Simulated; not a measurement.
**SiC (F-43m): C_i (4-fold void), q = −3**

Aim: the structure, spin and electronic states of C_i (4-fold void) in SiC (F-43m) with charge −3. The model is a cell of 54 host atoms with 1 C put in.

Program: an electronic-structure code. Level of theory: plane-wave PAW DFT, r2SCAN; relaxation and single points of a defect supercell at fixed charge in a uniform background. Results are calculated unless marked as measured.

**1. The structure**

The cell holds 55 atoms: 27 Si and 28 C. Cell: a = 9.242 Å, b = 9.242 Å, c = 9.242 Å, α = 60.0°, β = 60.0°, γ = 60.0°. It derives from SiC (space group F-43m). Nearest the centre at fractional (0.250, 0.917, 0.250): C55 at 0.00 Å, Si21 at 1.89 Å, Si3 at 1.89 Å, Si19 at 1.89 Å, Si33 at 1.89 Å, C4 at 2.18 Å, C20 at 2.18 Å, C2 at 2.18 Å. The cell carries charge −3.

Known beforehand: the electronic dielectric constant, 7.06, and the static one, 10.43, computed on the host (DFPT, PBEsol, on the r2SCAN cell), and a cell off the functional's own equilibrium shifts the ionic part.

The cell's shortest repeat is 9.2 Å.

The total moment is held at 1 μB.

**2. Relaxing the atoms, r2SCAN**

Random displacements of about 0.05 Å break the site symmetry at the start, so that the relaxation can reach a distorted minimum if there is one. Forces are taken on a 2×2×2 shifted mesh. The cell holds 3 electrons more than the neutral one, with a uniform background that keeps it neutral on the whole. The electron count is odd, so at least one spin is unpaired; this run locks the moment at 1 μB.

The input, qm3_M1.relax/input.yaml:

```yaml
crystal:
  lattice:
    - [0.0, 6.53488873, 6.53488873]
    - [6.53488873, 0.0, 6.53488873]
    - [6.53488873, 6.53488873, 0.0]
  atoms:
    - { symbol: Si, position: [0.0, 0.0, 0.0] }
    - { symbol: C, position: [0.08333333, 0.08333333, 0.08333333] }
    - { symbol: Si, position: [0.0, 0.0, 0.33333333] }
    - { symbol: C, position: [0.08333333, 0.08333333, 0.41666667] }
    - { symbol: Si, position: [0.0, 0.0, 0.66666667] }
    - { symbol: C, position: [0.08333333, 0.08333333, 0.75] }
    - { symbol: Si, position: [0.0, 0.33333333, 0.0] }
    - { symbol: C, position: [0.08333333, 0.41666667, 0.08333333] }
    - { symbol: Si, position: [0.0, 0.33333333, 0.33333333] }
    - { symbol: C, position: [0.08333333, 0.41666667, 0.41666667] }
    - { symbol: Si, position: [0.0, 0.33333333, 0.66666667] }
    - { symbol: C, position: [0.08333333, 0.41666667, 0.75] }
    - { symbol: Si, position: [0.0, 0.66666667, 0.0] }
    - { symbol: C, position: [0.08333333, 0.75, 0.08333333] }
    - { symbol: Si, position: [0.0, 0.66666667, 0.33333333] }
    - { symbol: C, position: [0.08333333, 0.75, 0.41666667] }
    - { symbol: Si, position: [0.0, 0.66666667, 0.66666667] }
    - { symbol: C, position: [0.08333333, 0.75, 0.75] }
    - { symbol: Si, position: [0.33333333, 0.0, 0.0] }
    - { symbol: C, position: [0.41666667, 0.08333333, 0.08333333] }
    - { symbol: Si, position: [0.33333333, 0.0, 0.33333333] }
    - { symbol: C, position: [0.41666667, 0.08333333, 0.41666667] }
    - { symbol: Si, position: [0.33333333, 0.0, 0.66666667] }
    - { symbol: C, position: [0.41666667, 0.08333333, 0.75] }
    - { symbol: Si, position: [0.33333333, 0.33333333, 0.0] }
    - { symbol: C, position: [0.41666667, 0.41666667, 0.08333333] }
    - { symbol: Si, position: [0.33333333, 0.33333333, 0.33333333] }
    - { symbol: C, position: [0.41666667, 0.41666667, 0.41666667] }
    - { symbol: Si, position: [0.33333333, 0.33333333, 0.66666667] }
    - { symbol: C, position: [0.41666667, 0.41666667, 0.75] }
    - { symbol: Si, position: [0.33333333, 0.66666667, 0.0] }
    - { symbol: C, position: [0.41666667, 0.75, 0.08333333] }
    - { symbol: Si, position: [0.33333333, 0.66666667, 0.33333333] }
    - { symbol: C, position: [0.41666667, 0.75, 0.41666667] }
    - { symbol: Si, position: [0.33333333, 0.66666667, 0.66666667] }
    - { symbol: C, position: [0.41666667, 0.75, 0.75] }
    - { symbol: Si, position: [0.66666667, 0.0, 0.0] }
    - { symbol: C, position: [0.75, 0.08333333, 0.08333333] }
    - { symbol: Si, position: [0.66666667, 0.0, 0.33333333] }
    - { symbol: C, position: [0.75, 0.08333333, 0.41666667] }
    - { symbol: Si, position: [0.66666667, 0.0, 0.66666667] }
    - { symbol: C, position: [0.75, 0.08333333, 0.75] }
    - { symbol: Si, position: [0.66666667, 0.33333333, 0.0] }
    - { symbol: C, position: [0.75, 0.41666667, 0.08333333] }
    - { symbol: Si, position: [0.66666667, 0.33333333, 0.33333333] }
    - { symbol: C, position: [0.75, 0.41666667, 0.41666667] }
    - { symbol: Si, position: [0.66666667, 0.33333333, 0.66666667] }
    - { symbol: C, position: [0.75, 0.41666667, 0.75] }
    - { symbol: Si, position: [0.66666667, 0.66666667, 0.0] }
    - { symbol: C, position: [0.75, 0.75, 0.08333333] }
    - { symbol: Si, position: [0.66666667, 0.66666667, 0.33333333] }
    - { symbol: C, position: [0.75, 0.75, 0.41666667] }
    - { symbol: Si, position: [0.66666667, 0.66666667, 0.66666667] }
    - { symbol: C, position: [0.75, 0.75, 0.75] }
    - { symbol: C, position: [0.25, 0.916667, 0.25] }
  host:
    repeats: [3, 3, 3]
    atoms:
      - { symbol: Si, position: [0.0, 0.0, 0.0] }
      - { symbol: C, position: [0.25, 0.25, 0.25] }
total_charge: -3
basis:
  ecutwfc: 500
  xc_grid: 2
hamiltonian:
  xc: r2scan
  pseudopotentials: { kind: paw, paw: { folder: soft_1 } }
kpoints:
  mp_grid: { grid: [2, 2, 2], shift: [0.5, 0.5, 0.5] }
magnetization:
  spin_polarized: true
  initial_magnetization: 1
  spin_locking: { lock_magnetization: hard }
scf:
  occupations: { method: fixed }
  max_iter: 100
output:
  forces: true
  charged_corrections:
    epsilon: 7.06
    static_epsilon: 10.43
    defect_position: [0.25, 0.916667, 0.25]
relax:
  f_tol: 0.02
  max_steps: 80
  random_displacement: { amplitude: 0.05, seed: 3594 }
checkpoint:
  write: "../qm3_M1.relax.run"
  compress: false
  write_wavefunctions: true
  write_every: 100000
```

On the command line:

```
dft run input.yaml --threads 4 --pin off --max-ram 7536MiB --backend cpu --events-out ev --progress --plain --runs-dir out
```

Numbers of over 12 decimals in the logs are rounded to 6 here.

The log of the run:

```text
[... repeated set-up lines and file paths are left out, and long positions are rounded to six places ...]
Warning: This run holds its total moment fixed (magnetization.spin_locking.lock_magnetization: hard) and mixes its density by anderson or broyden (scf.mixing.algorithm, typed or taken by auto). [...]
Engine: dft, aarch64-unknown-linux-gnu
Pseudopotentials: kind: paw
Pseudopotential: Si, paw, valence charge 4, recommended cutoff 500 eV (meta_gga), soft_1/Si.paw
Pseudopotential: C, paw, valence charge 4, recommended cutoff 500 eV (meta_gga), soft_1/C.paw
Functional definition: r2SCAN
  parameter k0 = 0.174
  parameter k1 = 0.065
  parameter a1 = 4.9479
  exchange = r2scan_x(k0 = k0, k1 = k1, a1 = a1)
  correlation = r2scan_c
Crystal: 55 atoms, lattice volume = 558.142 Å³
Basis set: ecut = 500 eV, 14163 PW (Γ), exchange–correlation on 144×144×144 points (8 copies of the dense FFT grid, shifted against one another)
Bands: 167, of which v1, the nominal top of the filled ones, is band 112 counted from 1 (111 counted from 0)
Symmetry: 1 space group operations
k-points: 4 of 8 (time reversal used)
Non-local potential: Si, projectors of the file, l = 0: 2, l = 1: 2, l = 2: 1
Non-local potential: C, projectors of the file, l = 0: 2, l = 1: 2, l = 2: 1
PAW form: soft (Blöchl's): semilocal exchange-correlation on the pseudo side does not see the compensation charge
PAW frozen core: Si, regenerated for the run's functional (the file was generated under x = pbe(κ = 0.804, μ = 0.219515), c = pbe(β = 0.066725))
PAW frozen core: C, regenerated for the run's functional (the file was generated under x = pbe(κ = 0.804, μ = 0.219515), c = pbe(β = 0.066725))
PAW one-centre angular grid: Si, 302 points (default); XC on 160 Gauss nodes
PAW one-centre angular grid: C, 302 points (default); XC on 219 of its mesh's 2255 points in the sphere
Initial density: superposition of atomic densities (chi_scale 0.1, normalization cell)
Starting moments: Σ|m| = 1 μB on 55 of 55 sites
Initial wavefunctions: pseudopotential atomic-orbital guess
Functional: x = r2scan, c = r2scan; τ floored in thin density (d = 2e-4 eV/Å³)
SCF iter   1: F=—  HF=-24303.487646 eV  |F-HF|=—  |Δ(HF+E_count)|=         —  Δρ=7.23e-2 (↑7.23e-2 ↓7.03e-2)  dr2=1.51e2  dr2_τ=3.98e0  dr2_m=1.07e-1  M=1.000 μB ∫|m|=1.001 μB  β_m=1.20  ethr=3.10e-3  ⟨swp⟩=5.0  Hψ=4686  notcnv=0  defer=416
preconditioner: auto → Resta (q_TF=auto, 2.341 Å⁻¹)  ε∞=4.0  [insulator: Δε(μ)=0.014 eV  Ē_g=13.647 eV  n_scr=112 (ndim 8)  ℏωp=23.5 eV  f_vac=0.000  ε∞_Penn≈4.0]
spin=Collinear: Resta preconditioning applied to the charge; magnetization (m = ρ↑ − ρ↓) channel mixes plain (no charge-response kernel on spin).
SCF iter   2: F=—  HF=-24276.442130 eV  |F-HF|=—  |Δ(HF+E_count)|=    2.70e1  Δρ=4.02e-2 (↑4.00e-2 ↓4.02e-2)  dr2=4.20e1  dr2_τ=2.72e-1  dr2_m=1.40e-2  M=1.000 μB ∫|m|=1.279 μB  β_m=1.20  ethr=3.10e-3  ⟨swp⟩=3.5  Hψ=2373  notcnv=0  defer=416  κ⁻¹=1.0e0(r=1)
SCF iter   3: F=—  HF=-24269.469621 eV  |F-HF|=—  |Δ(HF+E_count)|=    6.97e0  Δρ=1.87e-2 (↑1.87e-2 ↓1.85e-2)  dr2=6.80e0  dr2_τ=4.74e-2  dr2_m=2.97e-3  M=1.000 μB ∫|m|=1.486 μB  β_m=1.20  ethr=3.10e-3  ⟨swp⟩=3.0  Hψ=2319  notcnv=0  defer=425  κ⁻¹=1.1e-1(r=2)
SCF iter   4: F=—  HF=-24269.414107 eV  |F-HF|=—  |Δ(HF+E_count)|=   5.55e-2  Δρ=1.01e-2 (↑1.01e-2 ↓1.01e-2)  dr2=1.30e0  dr2_τ=7.64e-3  dr2_m=4.20e-4  M=1.000 μB ∫|m|=1.507 μB  β_m=1.20  ethr=3.05e-3  ⟨swp⟩=3.0  Hψ=1849  notcnv=0  defer=423  κ⁻¹=7.3e-3(r=3)
SCF iter   5: F=—  HF=-24269.576634 eV  |F-HF|=—  |Δ(HF+E_count)|=   1.63e-1  Δρ=5.56e-3 (↑5.56e-3 ↓5.56e-3)  dr2=3.91e-1  dr2_τ=2.90e-3  dr2_m=2.61e-4  M=1.000 μB ∫|m|=1.469 μB  β_m=1.20  ethr=5.84e-4  ⟨swp⟩=2.0  Hψ=1417  notcnv=0  defer=427  κ⁻¹=2.9e-3(r=4)
SCF iter   6: F=—  HF=-24269.647546 eV  |F-HF|=—  |Δ(HF+E_count)|=   7.09e-2  Δρ=8.46e-4 (↑8.04e-4 ↓8.46e-4)  dr2=1.04e-2  dr2_τ=1.26e-4  dr2_m=1.09e-4  M=1.000 μB ∫|m|=1.447 μB  β_m=1.20  ethr=1.75e-4  ⟨swp⟩=3.0  Hψ=1845  notcnv=0  defer=427  κ⁻¹=1.2e-4(r=5)
SCF iter   7: F=—  HF=-24269.649573 eV  |F-HF|=—  |Δ(HF+E_count)|=   2.03e-3  Δρ=5.38e-4 (↑5.37e-4 ↓5.38e-4)  dr2=3.95e-3  dr2_τ=2.91e-5  dr2_m=2.65e-5  M=1.000 μB ∫|m|=1.466 μB  β_m=1.20  ethr=4.66e-6  ⟨swp⟩=2.4  Hψ=1739  notcnv=0  defer=428  κ⁻¹=1.5e-5(r=6)
SCF iter   8: F=—  HF=-24269.650424 eV  |F-HF|=—  |Δ(HF+E_count)|=   8.51e-4  Δρ=2.10e-4 (↑2.02e-4 ↓2.10e-4)  dr2=4.58e-4  dr2_τ=6.36e-6  dr2_m=2.30e-5  M=1.000 μB ∫|m|=1.487 μB  β_m=1.20  ethr=1.77e-6  ⟨swp⟩=2.1  Hψ=1995  notcnv=0  defer=428  κ⁻¹=1.8e-6(r=7)
SCF iter   9: F=—  HF=-24269.650731 eV  |F-HF|=—  |Δ(HF+E_count)|=   3.07e-4  Δρ=9.76e-5 (↑8.57e-5 ↓9.76e-5)  dr2=1.16e-4  dr2_τ=9.70e-7  dr2_m=4.49e-6  M=1.000 μB ∫|m|=1.483 μB  β_m=1.20  ethr=2.05e-7  ⟨swp⟩=2.1  Hψ=1883  notcnv=0  defer=428  κ⁻¹=1.1e-6(r=8)
SCF iter  10: F=—  HF=-24269.650811 eV  |F-HF|=—  |Δ(HF+E_count)|=   8.05e-5  Δρ=4.78e-5 (↑3.31e-5 ↓4.78e-5)  dr2=2.05e-5  dr2_τ=1.65e-7  dr2_m=1.97e-6  M=1.000 μB ∫|m|=1.482 μB  β_m=1.20  ethr=5.18e-8  ⟨swp⟩=3.0  Hψ=1889  notcnv=0  defer=428  κ⁻¹=3.4e-7(r=8)
SCF iter  11: F=—  HF=-24269.650827 eV  |F-HF|=—  |Δ(HF+E_count)|=   1.59e-5  Δρ=3.61e-5 (↑2.20e-5 ↓3.61e-5)  dr2=1.05e-5  dr2_τ=4.86e-8  dr2_m=8.52e-7  M=1.000 μB ∫|m|=1.484 μB  β_m=1.20  ethr=4.48e-9  ⟨swp⟩=5.0  Hψ=3846  notcnv=0  κ⁻¹=4.5e-7(r=8)
SCF iter  12: F=—  HF=-24269.650840 eV  |F-HF|=—  |Δ(HF+E_count)|=   1.31e-5  Δρ=2.51e-5 (↑1.54e-5 ↓2.51e-5)  dr2=4.91e-6  dr2_τ=2.33e-8  dr2_m=4.23e-7  M=1.000 μB ∫|m|=1.486 μB  β_m=1.20  ethr=4.48e-9  ⟨swp⟩=5.0  Hψ=3848  notcnv=0  κ⁻¹=9.4e-7(r=8)
SCF iter  13: F=—  HF=-24269.650850 eV  |F-HF|=—  |Δ(HF+E_count)|=   1.01e-5  Δρ=1.49e-5 (↑9.83e-6 ↓1.49e-5)  dr2=1.91e-6  dr2_τ=8.37e-9  dr2_m=1.41e-7  M=1.000 μB ∫|m|=1.488 μB  β_m=1.20  ethr=2.20e-9  ⟨swp⟩=5.0  Hψ=3856  notcnv=0  κ⁻¹=4.6e-7(r=8)
SCF iter  14: F=-24269.650854 eV  HF=-24269.650854 eV  |F-HF|=1.52e-8  |Δ(HF+E_count)|=   3.78e-6  Δρ=6.98e-6 (↑5.46e-6 ↓6.98e-6)  dr2=4.85e-7  dr2_τ=2.82e-9  dr2_m=2.74e-8  M=1.000 μB ∫|m|=1.489 μB  ethr=8.56e-10  ⟨swp⟩=5.0  Hψ=3846  notcnv=0
SCF 1 converged in 14 iterations: F = -24269.650854 eV  dr2 = 4.85e-7
  greatest PAW one-centre occupation: 0.776 electrons in one spin orbital (limit 2), on the C atom at site 54 (counted from 0), in its partial waves of l = 0
relax step   1: F+E_penalty+E_count = -24269.65085424 eV  Δ(F+E_penalty+E_count) = +0.000e0 eV  max|allowed force component| = 3.780e0 eV/Å  Δτ_max = 0.0000 Å  (14 SCF iters, dr2 threshold 1.00e-5 eV, accepted)
[... the SCF cycles and remarks between the steps are left out from here to the last step ...]
[...]
relax step  20: F+E_penalty+E_count = -24275.00249193 eV  Δ(F+E_penalty+E_count) = -8.638e-3 eV  max|allowed force component| = 1.120e-1 eV/Å  Δτ_max = 0.0732 Å  (11 SCF iters, accepted)
relax step  21: F+E_penalty+E_count = -24275.00503626 eV  Δ(F+E_penalty+E_count) = -2.544e-3 eV  max|allowed force component| = 4.285e-2 eV/Å  Δτ_max = 0.0135 Å  (7 SCF iters, dr2 threshold 2.92e-6 eV, accepted)
SCF iter   1: F=—  HF=-24275.005550 eV  |F-HF|=—  |Δ(HF+E_count)|=         —  Δρ=8.63e-5 (↑8.59e-5 ↓8.63e-5)  dr2=1.79e-4  dr2_τ=2.92e-5  dr2_m=1.25e-6  M=1.000 μB ∫|m|=1.155 μB  β_m=1.20  ethr=7.41e-7  ⟨swp⟩=5.0  Hψ=2689  notcnv=0  defer=428
SCF iter   2: F=—  HF=-24275.005551 eV  |F-HF|=—  |Δ(HF+E_count)|=   1.51e-6  Δρ=6.23e-5 (↑6.17e-5 ↓6.23e-5)  dr2=9.03e-5  dr2_τ=1.23e-7  dr2_m=2.91e-8  M=1.000 μB ∫|m|=1.155 μB  β_m=1.20  ethr=8.02e-8  ⟨swp⟩=2.1  Hψ=1825  notcnv=0  defer=428  κ⁻¹=1.0e0(r=1)
SCF iter   3: F=—  HF=-24275.005307 eV  |F-HF|=—  |Δ(HF+E_count)|=   2.45e-4  Δρ=2.83e-5 (↑2.83e-5 ↓2.80e-5)  dr2=1.67e-5  dr2_τ=4.76e-8  dr2_m=1.43e-8  M=1.000 μB ∫|m|=1.155 μB  β_m=1.20  ethr=4.05e-8  ⟨swp⟩=2.4  Hψ=1600  notcnv=0  defer=399  κ⁻¹=2.4e-1(r=2)
SCF iter   4: F=—  HF=-24275.005305 eV  |F-HF|=—  |Δ(HF+E_count)|=   1.47e-6  Δρ=1.04e-5 (↑1.04e-5 ↓1.02e-5)  dr2=2.29e-6  dr2_τ=7.80e-9  dr2_m=2.58e-9  M=1.000 μB ∫|m|=1.155 μB  β_m=1.20  ethr=7.48e-9  ⟨swp⟩=2.2  Hψ=1660  notcnv=0  defer=399  κ⁻¹=7.6e-3(r=3)
SCF iter   5: F=—  HF=-24275.005305 eV  |F-HF|=—  |Δ(HF+E_count)|=   1.89e-7  Δρ=3.88e-6 (↑3.62e-6 ↓3.88e-6)  dr2=2.29e-7  dr2_τ=1.16e-9  dr2_m=3.62e-9  M=1.000 μB ∫|m|=1.155 μB  β_m=1.20  ethr=1.03e-9  ⟨swp⟩=2.1  Hψ=1637  notcnv=0  defer=399  κ⁻¹=1.1e-3(r=4)
SCF iter   6: F=-24275.005305 eV  HF=-24275.005305 eV  |F-HF|=8.04e-9  |Δ(HF+E_count)|=   7.12e-8  Δρ=2.06e-6 (↑2.06e-6 ↓2.03e-6)  dr2=7.14e-8  dr2_τ=3.45e-10  dr2_m=3.85e-10  M=1.000 μB ∫|m|=1.155 μB  ethr=4.48e-11  ⟨swp⟩=4.0  Hψ=3828  notcnv=0
SCF 22 converged in 6 iterations: F = -24275.005305 eV  dr2 = 7.14e-8
relax step  22: F+E_penalty+E_count = -24275.00530545 eV  Δ(F+E_penalty+E_count) = -2.692e-4 eV  max|allowed force component| = 1.135e-2 eV/Å  Δτ_max = 0.0023 Å  (6 SCF iters, accepted)
NSCF: frozen V_eff on 4 k-points
the band table was solved once a step of the walk had ended and its energy, with any forces and stress, was formed, with the checks that follow a solve (7674 applications of the Hamiltonian). They found nothing against the state; [...]
iter 1 solved again at ethr=3.20e-11 eV; its pass at ethr=3.10e-3 eV (dr2=7.14e-8 eV) is discarded
SCF iter   1: F=—  HF=-24275.005305 eV  |F-HF|=—  |Δ(HF+E_count)|=         —  Δρ=2.06e-6 (↑2.06e-6 ↓2.03e-6)  dr2=7.14e-8  dr2_τ=3.44e-10  dr2_m=3.86e-10  M=1.000 μB ∫|m|=1.155 μB  β_m=1.20  ethr=3.20e-11  ⟨swp⟩=1.0  Hψ=3736  notcnv=0
SCF iter   2: F=-24275.005305 eV  HF=-24275.005305 eV  |F-HF|=8.96e-9  |Δ(HF+E_count)|=   7.45e-9  Δρ=1.50e-6 (↑1.49e-6 ↓1.50e-6)  dr2=3.74e-8  dr2_τ=1.66e-10  dr2_m=1.70e-11  M=1.000 μB ∫|m|=1.155 μB  ethr=3.20e-11  ⟨swp⟩=3.0  Hψ=2917  notcnv=0
SCF 23 converged in 2 iterations: F = -24275.005305 eV  dr2 = 3.74e-8
NSCF: frozen V_eff on 4 k-points
the band table was solved once a step of the walk had ended and its energy, with any forces and stress, was formed, with the checks that follow a solve (4974 applications of the Hamiltonian). They found nothing against the state; [...]
SCF converged after 2 iterations
Stability not checked: this state was not tested for a lower state beside it, because the mixer in use, unlike msr1, does not test its closes by its own steps (another_mixer; see scf.mixing.algorithm and scf.lower_state_search)
Magnetization: 1.0000 μB (112.0000 up, 111.0000 down)
Absolute magnetization: 1.1574 μB (∫|ρ↑−ρ↓|, with the PAW one-centre terms)
Spin contamination: 0.0125 ħ² per cell (⟨S²⟩ above its minimum at these occupations)
Per-site moments (μB) at R_I (Å): [(-4.312805061341579e-5, 0.768401), (0.00602719, 0.764294), (-0.00135431, 0.745958), [... 52 left out ...]
Free energy (F): -24275.005305 eV
Harris-Foulkes:  -24275.005305 eV  (|F-HF|=8.96e-9)
Internal energy: -24275.005305 eV  (E = F + TS)
E sigma→0 (E₀):  -24275.005305 eV
Fermi energy:    12.120485 (↑ 12.101023, ↓ 12.120485) eV
--- Per-component energies (eV) ---
  E_band       = 746.715705
  E_kinetic    = 3780.655343
  E_local      = -2689.285273  (includes V_loc(G=0)·N_el)
  E_nonlocal   = 1226.672320
  E_hartree    = 921.007611
  E_xc         = -2825.569066
  E_vxc        = -3302.717422  (∫ρ·V_xc dr)
  E_paw        = -16843.838474  (= ΣΔE_a)
  E_vpaw       = -265.623155  (= ΣTr[D̂ρ^β])
  E_aug_tail   = 0.000397  (compensation charges beyond the density's cutoff)
  E_vtau       = 154.998008  (kinetic-family band-sum trace: ∫τ·v_τ [+ j·A + Jᵃ·Aᵃ] dr)
  E_ewald      = -7841.890801
  E_core_change = -2.757362  (= ΣΔE_core)
  E_smearing   = -0.000000  (= −TS)
  E_closure    = 0.000000  (closes the sum)
  E_deformation_potential = -54.892402  (in the stress; not in F)
  Σ components = -24275.005305   (vs F -24275.005305, Δ=0.00e0)
--- Forces (eV/Å), atoms counted from 1 ---
  atom   1  Si     0.00237203     0.00616026     0.00222154
  atom   2  C     -0.00265996    -0.00400065     0.00472636
  atom   3  Si     0.00110024    -0.00090634     0.00229795
  atom   4  C      0.00023712     0.00363900    -0.00059425
  [... 11 atoms left out ...]
  atom  16  C     -0.00210261     0.00585185     0.01138680
  [... 2 atoms left out ...]
  atom  19  Si     0.00248892    -0.00416085    -0.00246444
  atom  20  C     -0.00352561    -0.00007257    -0.00082776
  atom  21  Si     0.00321202    -0.00486769     0.00001816
  [... 11 atoms left out ...]
  atom  33  Si     0.00452145    -0.00666411    -0.00584364
  atom  34  C     -0.00146856    -0.00106913    -0.00443064
  [... 20 atoms left out ...]
  atom  55  C     -0.00599996     0.00414670    -0.00771361
  max |Σ_I F_I| component: 2.00e-3 eV/Å
--- Charged-cell corrections in eV (Makov–Payne, q = -3.000 e, ε = 10.430) ---
  F (periodic)     = -24275.005305  (uncorrected; the corrections below are reported, never added to it)
  E_corr1          = +2.179406  (monopole, q²α_M/2εL)
  F Makov-Payne    = -24272.825900  (F + E_corr1; no measured alignment; for a localised charge, not one spread in a band: unchecked)
  no potential alignment in this run, which stands beside a crystal: run the host's input off dft write-host-input, and read the two finished runs by dft place-levels (neither reads a slab, a wire or a sheet, whose cell leaves a vacuum)
--- Band table (eV; the first three rows and the last of 8) ---
  k-point 0 ↑: bands = ["-6.9435", "-6.0595", "-5.4781", "-4.9824", [... 159 left out ...] "18.4741", "18.5357", "18.6585", "18.6969"]
  k-point 1 ↑: bands = ["-6.7065", "-6.1781", "-5.8026", "-5.4971", [... 159 left out ...] "18.2718", "18.3074", "18.3491", "18.4361"]
  [... further k-points left out ...]
--- Relaxed structure (22 steps of the walk, 19 accepted, 0 SCFs on fresh bases) ---
  F+E_penalty+E_count = -24275.00530545 eV   max|allowed force component| = 1.135e-2 eV/Å
  atoms:
    - { symbol: Si, position: [0.000753, 0.002414, -0.000772] }
    - { symbol: C, position: [0.081454, 0.089587, 0.078160] }
    - { symbol: Si, position: [0.001336, 0.004955, 0.330885] }
    - { symbol: C, position: [0.081186, 0.091305, 0.417638] }
    [... 11 atoms left out ...]
    - { symbol: C, position: [0.018800, 0.764144, 0.440132] }
    [... 2 atoms left out ...]
    - { symbol: Si, position: [0.332408, -0.001316, 0.001459] }
    - { symbol: C, position: [0.416867, 0.082802, 0.083772] }
    - { symbol: Si, position: [0.332376, -0.001787, 0.334949] }
    [... 11 atoms left out ...]
    - { symbol: Si, position: [0.391925, 0.654646, 0.310790] }
    - { symbol: C, position: [0.436533, 0.749626, 0.416104] }
    [... 20 atoms left out ...]
    - { symbol: C, position: [0.182452, 0.796664, 0.347702] }
```

Wall time 23 min (4 threads of Arm Neoverse V1, shared host); peak memory 3.3 GiB.

(Part 1 of 2 ends here.)

[Logs are printed without paths, hosts, clocks, repeated set-up lines and the standing remarks that a program may print on its own settings, such as how far it seeks lower states.]

[Hosts, paths, dates, database ids (printed as entryN), source tags and the programs' standing remarks are cut or masked in the printed files.]

[A defect's name tells the site on which it was built; relaxed atoms can leave that site.]

[For some hosts the program warned that the k-mesh of the response run may be too coarse for force constants and the static dielectric constant; such warnings are not shown here.]
